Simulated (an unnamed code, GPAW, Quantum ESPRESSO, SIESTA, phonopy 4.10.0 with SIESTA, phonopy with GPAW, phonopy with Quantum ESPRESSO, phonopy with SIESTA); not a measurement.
# CaSc3 (Pm-3m): modes at Γ in several programs, part 2 of 2

Wanted: relaxed cell and Γ modes of CaSc3 (Pm-3m), from more than one program.

Quantum ESPRESSO 7.5; DFT LDA, plane waves, GBRV ultrasoft pseudopotentials (first level; the others are named where they enter).

So far, highest optical zone-centre mode (no LO-TO term) (cm⁻¹): step 5 (force constants by phonopy, Quantum ESPRESSO LDA (own cell)) 220; step 8 (force constants by phonopy, GPAW LDA (own cell)) 220.

The structure was built from a prototype and need not be the compound's stable phase.

## Step 11: Forces on displaced atoms, SIESTA LDA DZP

Strictly confined atomic orbitals (DZP) keep the basis small; forces then carry an error of the basis and a ripple from the real-space grid.

This step: DFT LDA, numerical atomic orbitals (DZP), PseudoDojo norm-conserving pseudopotentials converted to PSML (SIESTA 5.4.2).

The input, forces.py:

```python
import os
import numpy as np
from ase.io import read, write
from ase.units import Rydberg
from ase.calculators.siesta import Siesta
from ase.calculators.siesta.parameters import Species
from glob import glob

def calculator(label):
    return Siesta(label='siesta', directory=label, command='mpirun -n 4 siesta < PREFIX.fdf > PREFIX.out', xc='PW92', basis_set='DZP',
                  energy_shift=0.005 * Rydberg, mesh_cutoff=800 * Rydberg, spin='non-polarized', pseudo_path=os.path.abspath('pseudo'), symlink_pseudos=True,
                  species=[Species(symbol=e, basis_set='DZP', pseudopotential=e + '.psml') for e in ['Ca', 'Sc']],
                  fdf_arguments={'kgrid.MonkhorstPack': ['10 0 0 0.0', '0 10 0 0.0', '0 0 10 0.0'], 'SCF.DM.Tolerance': 1e-6, 'MaxSCFIterations': 200, 'SCF.MustConverge': True,
                                 'ElectronicTemperature': '0.1 eV', 'SCF.Mixer.Weight': 0.2, 'SCF.Mixer.History': 8, 'Diag.ParallelOverK': True,
                                 'Grid.CellSampling': ['0.5 0.5 0.0', '0.5 0.0 0.5', '0.0 0.5 0.5']})

forces = []
for name in sorted(glob('POSCAR-*')):
    atoms = read(name, format='vasp')
    atoms.calc = calculator(name.replace('POSCAR', 'disp'))
    forces.append(atoms.get_forces())
    print(name, 'energy', round(atoms.get_potential_energy(), 6), 'eV  largest force', round(float(abs(forces[-1]).max()), 5), 'eV/A', flush=True)
np.save('forces.npy', np.array(forces))
```

The input, POSCAR:

```
Ca Sc
 1.0000000000000000
     4.6508074999999982    0.0000000000000000    0.0000000000000000
     0.0000000000000000    4.6508074999999982    0.0000000000000000
     0.0000000000000000    0.0000000000000000    4.6508074999999982
 Ca  Sc 
   1   3
Direct
  0.0000000000000000  0.0000000000000000  0.0000000000000000
  0.0000000000000000  0.5000000000000000  0.5000000000000000
  0.5000000000000000  0.0000000000000000  0.5000000000000000
  0.5000000000000000  0.5000000000000000  0.0000000000000000
```

The input, displace.py:

```python
import phonopy
from phonopy.interface.calculator import read_crystal_structure, write_supercells_with_displacements

cell, info = read_crystal_structure('POSCAR', interface_mode='vasp')
ph = phonopy.Phonopy(cell, supercell_matrix=[1, 1, 1], primitive_matrix='P')
ph.generate_displacements(distance=0.03)
write_supercells_with_displacements('vasp', ph.supercell, ph.supercells_with_displacements)
ph.save('phonopy_disp.yaml')
print(len(ph.supercells_with_displacements), 'displaced supercells of', len(ph.supercell), 'atoms')
```

On the command line:

```
$ python displace.py
$ python forces.py
```

Numbers from this step:

- net force left over, by displaced cell: 1.00e-5, 9.00e-5 eV/Å

The largest force components lie between 0.11 and 0.20 eV/Å.

## Step 12: From forces to phonons, SIESTA LDA DZP

The input, phonons.py:

```python
import numpy as np
import phonopy

ph = phonopy.load('phonopy_disp.yaml', produce_fc=False, is_nac=False)
f = np.load('forces.npy')
ph.forces = f - f.mean(axis=1, keepdims=True)
ph.produce_force_constants()
ph.symmetrize_force_constants()
ph.run_qpoints([[0, 0, 0]])
print('THz', np.round(ph.qpoints.frequencies[0], 3))
ph.set_irreps([0, 0, 0], degeneracy_tolerance=0.05)
ph.show_irreps()
```

On the command line:

```
$ python phonons.py
```

Numbers from this step:

```yaml
highest_optical_zone_centre_mode_no_lo_to_term: 260.4 cm⁻¹
lowest_optical_zone_centre_mode: 159.5 cm⁻¹
```

No LO-TO term; unit eigenvectors of the mass-weighted matrix. The modes at Γ (shares of kinetic energy by element, %):

```
mode  frequency (cm⁻¹)  symmetry  Ca %  Sc %
   1               0.0       T1u    23    77
   2               0.0       T1u    23    77
   3               0.0       T1u    23    77
   4             159.5       T1u    14    86
   5             159.5       T1u    14    86
   6             159.5       T1u    14    86
   7             194.3       T2u     0   100
   8             194.3       T2u     0   100
   9             194.3       T2u     0   100
  10             260.4       T1u    63    37
  11             260.4       T1u    63    37
  12             260.4       T1u    63    37
```

Displacements in mode 4 (159.5 cm⁻¹), the largest set to 1:
```
Ca1 -0.08 -0.03 -0.47
Sc2  0.16 -0.02 -0.29
Sc3 -0.05  0.06 -0.29
Sc4 -0.05 -0.02  1.00
```

Displacements in mode 10 (260.4 cm⁻¹), the largest set to 1:
```
Ca1  0.00  0.01  1.00
Sc2  0.00 -0.01 -0.51
Sc3  0.00  0.00 -0.51
Sc4  0.00 -0.01  0.12
```

The highest optical mode goes from 220 cm⁻¹ in the first level to 260 cm⁻¹ in the same cell.

## Step 13: The two compared: Quantum ESPRESSO LDA GBRV ultrasoft 40 (own cell) and SIESTA LDA DZP

Worked out from the results:

```yaml
root_mean_square_difference: 23.91 cm⁻¹
largest_difference: 40.05 cm⁻¹
```

Optical modes, paired by symmetry label. Frequencies side by side, by row:

```csv
q (reciprocal lattice),mode,Quantum ESPRESSO LDA GBRV ultrasoft 40 (own cell) (cm⁻¹),SIESTA LDA DZP (cm⁻¹)
0 0 0,4,167.2,159.5
0 0 0,5,167.2,159.5
0 0 0,6,167.2,159.5
0 0 0,7,187.1,194.3
0 0 0,8,187.1,194.3
0 0 0,9,187.1,194.3
0 0 0,10,220.4,260.4
0 0 0,11,220.4,260.4
0 0 0,12,220.4,260.4
```

The largest difference on the solved modes is 40.0 cm⁻¹, 18 % of the first level's highest frequency, on a mode that goes from 220 to 260 cm⁻¹. With one functional a miss of this size is no scatter between programs: it points to the atomic-orbital basis or the pseudopotentials of the second run.

## Step 14: The ladder

Results are set side by side.

Optical modes at the zone centre, no LO-TO term. Levels:

```
                                            level  volume (Å³/atom)  highest (cm⁻¹)  median (cm⁻¹)  lowest optical (cm⁻¹)  imaginary modes
Quantum ESPRESSO LDA GBRV ultrasoft 40 (own cell)             25.15           220.4          187.1                  167.2                0
                          GPAW LDA 500 (own cell)             25.27           220.2          186.9                  165.9                0
                                   SIESTA LDA DZP             25.15           260.4          194.3                  159.5                0
```

The highest mode spans 220.2 to 260.4 cm⁻¹ over the rows.

## Step 15: What came out

| Quantity | Value |
| --- | --- |
| space group after relaxation | Pm-3m |
| highest and lowest optical mode, Quantum ESPRESSO LDA GBRV ultrasoft 40 (own cell) | 220 and 167 cm⁻¹ |
| highest and lowest optical mode, GPAW LDA 500 (own cell) | 220 and 166 cm⁻¹ |
| highest and lowest optical mode, SIESTA LDA DZP | 260 and 160 cm⁻¹ |
| highest optical zone-centre mode (no LO-TO term) (first level) | 220.4 cm⁻¹ |

With Quantum ESPRESSO LDA the optical modes of CaSc3 at the zone centre run from 167 to 220 cm⁻¹, so it is stable at Γ. In the first level's cell, SIESTA LDA DZP misses Quantum ESPRESSO LDA GBRV ultrasoft 40 by 11 % of its highest frequency (root mean square). Each in its own relaxed cell, GPAW LDA 500 misses Quantum ESPRESSO LDA GBRV ultrasoft 40 by 0.35 % of its highest frequency (root mean square). GPAW LDA 500 (own cell) and SIESTA LDA DZP stand 11 % apart by the same measure. Where modes are paired by rank, a crossing of modes can hide larger changes than these shares show. No phonons were obtained from GPAW LDA dzp. No row of the table has an imaginary mode at the zone centre; other wavevectors were not solved. These are harmonic frequencies at zero temperature: anharmonic shifts and linewidths and thermal expansion are left out. In a metal the frequencies hang on the k mesh and the smearing, most of all near Kohn anomalies. The runs are without spin polarisation, although the cell has an odd electron count or an open d or f shell, so a magnetic state was not tested. The unnamed code's run uses PAW files made for PBE under another functional. The structure is a hypothetical one, built on a prototype. The electrons are smeared by 0.1 eV in the forces, which acts like an electron temperature; in a metal or semimetal, modes can move by several per cent with it and with the k mesh.

[Host names and launcher messages were left out of these logs when they were recorded.]

[Logs are printed without paths, hosts, clocks, repeated set-up lines and the standing remarks that a program may print on its own settings, such as how far it seeks lower states.]

[Hosts, paths, dates, database ids (printed as entryN), source tags and the programs' standing remarks are cut or masked in the printed files.]
